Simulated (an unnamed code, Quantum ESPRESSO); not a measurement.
# AgSb (Pm-3m): what goes wrong in a phonon run, part 2 of 2

Aim: a sound run on AgSb (Pm-3m), then inputs with one fault each.

Quantum ESPRESSO 7.5; DFT LDA, scalar-relativistic, plane waves, JTH PAW pseudopotentials.

So far. Step 3 (Linear response on the mesh): The acoustic modes at Γ come out as far as 2.5 cm⁻¹ from zero, where they should vanish, a small numerical error.

The structure was built from a prototype and need not be the compound's stable phase.

### Step 6. Zone-centre response: a ground state far from converged

The response is run on the faulty ground state of the step before.

It starts from a fresh copy of the ground state of step 5.

ph.in

```
phonons
&INPUTPH
  prefix       = 'x'
  outdir       = './tmp'
  fildyn       = 'b.dyn'
  tr2_ph       = 1.0d-18
  alpha_mix(1) = 0.4
  nmix_ph      = 8
  niter_ph     = 50
/
0.000000000000 0.000000000000 0.000000000000
```

Started as:

```sh
$ OMP_NUM_THREADS=1 mpirun -n 4 ph.x -nk 4 -in ph.in > ph.out
```

The program printed:

```text
[banners, grids, parts of the stress and lines that vanish by symmetry left out]
[banner, memory and clock lines left out]
Program PHONON v.7.5

     ./tmp/x.save/

     file Ag.upf: wavefunction(s)  0S 5P 0P 4D 0D renormalized
     file Sb.upf: wavefunction(s)  0S 0P 4D 0D renormalized

     IMPORTANT: XC functional enforced from input :
     Exchange-correlation= PW
                           (   1   4   0   0   0   0   0)
     Any further DFT definition will be discarded
     Please, verify this is what you really want

     G-vector sticks info

     Check: negative core charge=   -0.000004
     Reading collected, re-writing distributed wavefunctions in ./tmp/

     Number and degeneracy of irreps per q-point
       N         xq(1)         xq(2)         xq(3)   N irreps
       1   0.000000000   0.000000000   0.000000000       2
        3   3

     Calculation of q =    0.0000000   0.0000000   0.0000000

     phonons

     bravais-lattice index     =            1
     lattice parameter (alat)  =       6.5710  a.u.
     unit-cell volume          =     283.7249 (a.u.)^3
     number of atoms/cell      =            2
     number of atomic types    =            2
     kinetic-energy cut-off    =      40.0000  Ry
     charge density cut-off    =     200.0000  Ry
     convergence threshold     =      1.0E-18
     beta                      =       0.4000
     number of iterations used =            8
     Exchange-correlation= PW
                           (   1   4   0   0   0   0   0)

     celldm(1)=    6.57102  celldm(2)=    0.00000  celldm(3)=    0.00000
     celldm(4)=    0.00000  celldm(5)=    0.00000  celldm(6)=    0.00000

     crystal axes: (cart. coord. in units of alat)
               a(1) = (  1.0000  0.0000  0.0000 )
               a(2) = (  0.0000  1.0000  0.0000 )
               a(3) = (  0.0000  0.0000  1.0000 )

     reciprocal axes: (cart. coord. in units 2 pi/alat)
               b(1) = (  1.0000  0.0000  0.0000 )
               b(2) = (  0.0000  1.0000  0.0000 )
               b(3) = (  0.0000  0.0000  1.0000 )

     Atoms inside the unit cell:

     Cartesian axes

     site n.  atom      mass           positions (alat units)
        1  Ag    107.8682   tau(    1) = (    0.00000    0.00000    0.00000  )
        2  Sb    121.7600   tau(    2) = (    0.50000    0.50000    0.50000  )

     Computing dynamical matrix for
                    q = (   0.0000000   0.0000000   0.0000000 )

     49 Sym.Ops. (with q -> -q+G )

     G cutoff =  218.7435  (  13517 G-vectors)     FFT grid: ( 30, 30, 30)
     G cutoff =  174.9948  (   9771 G-vectors)  smooth grid: ( 27, 27, 27)

     number of k points=    56  Marzari-Vanderbilt smearing, width (Ry)=  0.0200
                       cart. coord. in units 2pi/alat
        k(    1) = (   0.0000000   0.0000000   0.0000000), wk =   0.0020000
        k(    2) = (   0.0000000   0.0000000   0.1000000), wk =   0.0120000
        k(    3) = (   0.0000000   0.0000000   0.2000000), wk =   0.0120000
        [... further k-points left out ...]

     PseudoPot. # 1 for Ag read from file:
     ./pseudo/Ag.upf
     Pseudo is Projector augmented-wave + core cor, Zval = 11.0
     Shape of augmentation charge: BESSEL
     Using radial grid of 1085 points,  6 beta functions with:
                l(1) =   0
                l(2) =   0
                l(3) =   1
                l(4) =   1
                l(5) =   2
                l(6) =   2
     Q(r) pseudized with 0 coefficients

     PseudoPot. # 2 for Sb read from file:
     ./pseudo/Sb.upf
     Pseudo is Projector augmented-wave + core cor, Zval = 15.0
     Shape of augmentation charge: BESSEL
     Using radial grid of 1092 points,  6 beta functions with:
                l(1) =   0
                l(2) =   0
                l(3) =   1
                l(4) =   1
                l(5) =   2
                l(6) =   2
     Q(r) pseudized with 0 coefficients

     Mode symmetry, O_h (m-3m)  point group:

     Atomic displacements:
     There are    2 irreducible representations

     Representation     1      3 modes -  To be done

     Representation     2      3 modes -  To be done

     Alpha used in Ewald sum =   1.9000

     Representation #   1 modes #   1   2   3

     Self-consistent Calculation
      iter #   1   av.it.:   7.7
      thresh= 1.000E-02 alpha_mix =  0.400 |ddv_scf|^2 =  7.968E-06
      iter #   2   av.it.:  12.0
      thresh= 2.823E-04 alpha_mix =  0.400 |ddv_scf|^2 =  5.910E-07
      iter #   3   av.it.:  12.0
      thresh= 7.688E-05 alpha_mix =  0.400 |ddv_scf|^2 =  3.211E-08
      iter #   4   av.it.:  12.4
      thresh= 1.792E-05 alpha_mix =  0.400 |ddv_scf|^2 =  8.935E-10
      iter #   5   av.it.:  12.5
      thresh= 2.989E-06 alpha_mix =  0.400 |ddv_scf|^2 =  5.400E-12
      iter #   6   av.it.:  11.8
      thresh= 2.324E-07 alpha_mix =  0.400 |ddv_scf|^2 =  1.303E-12
      iter #   7   av.it.:  12.0
      thresh= 1.142E-07 alpha_mix =  0.400 |ddv_scf|^2 =  8.105E-15
      iter #   8   av.it.:  11.9
      thresh= 9.003E-09 alpha_mix =  0.400 |ddv_scf|^2 =  5.569E-17
      iter #   9   av.it.:  11.7
      thresh= 7.462E-10 alpha_mix =  0.400 |ddv_scf|^2 =  1.986E-18
      iter #  10   av.it.:  12.5
      thresh= 1.409E-10 alpha_mix =  0.400 |ddv_scf|^2 =  2.146E-21

     End of self-consistent calculation

     Convergence has been achieved

     Representation #   2 modes #   4   5   6

     Self-consistent Calculation
      iter #   1   av.it.:   6.1
      thresh= 1.000E-02 alpha_mix =  0.400 |ddv_scf|^2 =  3.035E-06
      iter #   2   av.it.:  11.4
      thresh= 1.742E-04 alpha_mix =  0.400 |ddv_scf|^2 =  1.845E-07
      iter #   3   av.it.:  10.9
      thresh= 4.295E-05 alpha_mix =  0.400 |ddv_scf|^2 =  5.611E-09
      iter #   4   av.it.:  12.5
      thresh= 7.491E-06 alpha_mix =  0.400 |ddv_scf|^2 =  6.707E-11
      iter #   5   av.it.:  12.3
      thresh= 8.190E-07 alpha_mix =  0.400 |ddv_scf|^2 =  1.943E-12
      iter #   6   av.it.:  12.1
      thresh= 1.394E-07 alpha_mix =  0.400 |ddv_scf|^2 =  1.704E-13
      iter #   7   av.it.:  11.7
      thresh= 4.128E-08 alpha_mix =  0.400 |ddv_scf|^2 =  1.096E-16
      iter #   8   av.it.:  11.1
      thresh= 1.047E-09 alpha_mix =  0.400 |ddv_scf|^2 =  3.088E-17
      iter #   9   av.it.:  11.6
      thresh= 5.557E-10 alpha_mix =  0.400 |ddv_scf|^2 =  6.978E-20

     End of self-consistent calculation

     Convergence has been achieved

     Number of q in the star =    1
     List of q in the star:
          1   0.000000000   0.000000000   0.000000000

     Diagonalizing the dynamical matrix

     q = (    0.000000000   0.000000000   0.000000000 )

 **************************************************************************
     freq (    1) =       2.579441 [THz] =      86.040900 [cm-1]
     freq (    2) =       2.579441 [THz] =      86.040900 [cm-1]
     freq (    3) =       2.579441 [THz] =      86.040900 [cm-1]
     freq (    4) =       6.260449 [THz] =     208.826104 [cm-1]
     freq (    5) =       6.260449 [THz] =     208.826104 [cm-1]
     freq (    6) =       6.260449 [THz] =     208.826104 [cm-1]
 **************************************************************************

     Mode symmetry, O_h (m-3m)  point group:

     freq (   1-   3) =         86.0  [cm-1]   --> T_1u G_15  G_4- I
     freq (   4-   6) =        208.8  [cm-1]   --> T_1u G_15  G_4- I
```

The run ended normally, but on settings that are not sound.

The fault: a ground state far from converged; the modes run from 86 to 209 cm⁻¹, where the sound run has 2 to 78 cm⁻¹.

Errors of the wavefunctions pass into the response; the ground state has to be converged as tightly as in the sound run.

### Step 7. Summary of results

| Item | Value |
| --- | --- |
| A misspelt key (ph.x) | refused: Error in routine read_namelists (1): bad line in namelist &inputph: " tr2ph = 1.0d-14" (error could be in the previous line) |
| A ground state far from converged (pw.x) | ran to the end; the pressure is 6.931 GPa against 0.008 GPa in the sound run |
| A ground state far from converged (ph.x) | ran to the end; the modes run from 86 to 209 cm⁻¹, where the sound run has 2 to 78 cm⁻¹ |

What this shows: An error message ends the chain for a misspelt key. It runs on without an error for a ground state far from converged; there the results, not the exit status, have to be read.

[Host names and launcher messages were left out of these logs when they were recorded.]

[Logs are printed without paths, hosts, clocks, repeated set-up lines and the standing remarks that a program may print on its own settings, such as how far it seeks lower states.]

[Hosts, paths, dates, database ids (printed as entryN), source tags and the programs' standing remarks are cut or masked in the printed files.]
